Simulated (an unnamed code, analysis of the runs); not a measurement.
# (CH2)2 chain with amine ends, between Au electrodes: current against bias, fitted and tested on a withheld row

System: (CH2)2 chain with amine ends, between Au electrodes, 47 Au, 2 N, 2 C and 8 H in the cell. Electrodes: Au; the apex atoms were set 7.463 Å apart; the free molecule is NCCN. Cell as run: a = 8.825, b = 8.825, c = 21.537 Å, angles 90.0, 90.0, 60.0°, 59 atoms. From the study “(CH2)2 chain with amine ends, between Au (111) faces with adatoms”.

Method: DFT PBE, plane waves, PAW; relaxation of a junction, electrodes held but for their tips; Landauer integrals over the computed T(E), interpolated linearly between its energies (unnamed code). The program's warnings: lead step over 25 meV and xc potential rough in thin density. Semilocal functionals put a molecule's frontier levels too near the Fermi level, so conductances off resonance usually come out too high. The mesh of 4 × 4 points across the current is coarse: where the lead's channel count steps, T(E) can show bumps that belong to the mesh. The free region is short: held atoms still bear up to 0.5 eV/Å after a relaxation. Spin-orbit coupling is left out, which matters for the bands of heavy atoms. A cell with an odd number of electrons ran without spin; a level of the scatterer near the Fermi level could split if spin were allowed. The cutoff lies under the value recommended for these files.

Current from the zero-bias T(E). The two levels move by half the bias each and T(E) is held rigid.

Results; the value marked ? is withheld:

```tsv
bias (V)	current (μA)
0	0.0000
0.1	0.0835
0.2	0.1679
0.3	0.2545
0.4	0.3458
0.5	0.4422
0.6	?
0.7	0.6067
0.8	0.6777
```

Q: What current should the row at bias = 0.6 V hold? Fit a suitable law to the other rows.

**Law.** With a transmission fixed at zero bias and a window split evenly, the current is odd in the bias: the first term is the conductance and the next ones follow the change of the transmission across the window. In symbols, I = c1 V + c3 V³ + c5 V⁵, with current in μA.

**Fit.** Least squares on 7 rows gives c1 = 0.833314, c3 = 0.26672 and c5 = -0.386745.

```tsv
bias (V)	computed	fit	computed − fit
0.1	0.0835	0.08359	-0.00009
0.2	0.1679	0.16867	-0.00077
0.3	0.2545	0.25626	-0.00176
0.4	0.3458	0.34644	-0.00064
0.5	0.4422	0.43791	0.00429
0.7	0.6067	0.60980	-0.00310
0.8	0.6777	0.67648	0.00122
```

In this fit the linear term is a conductance of 0.0108 G₀ (G₀ = 77.48 μS).

**Prediction.** At bias = 0.6 V the law predicts 0.52753 μA. The computed value is 0.5315 μA, 0.00397 above the prediction (0.8 % of it). The row lies between fitted rows, so this is an interpolation. The miss is 1.8 times the rms residual of the fit, 0.00219.

The run (unnamed code, SCF, transmission and DOS, PBE, H8Au47C2N2, 59 atoms, k-mesh 4×4×1, cutoff 420 eV) took 60 min on 16 threads of Arm Neoverse V2, shared host.

[Logs are printed without paths, hosts, clocks, repeated set-up lines and the standing remarks that a program may print on its own settings, such as how far it seeks lower states.]

[Hosts, paths, dates, database ids (printed as entryN), source tags and the programs' standing remarks are cut or masked in the printed files.]
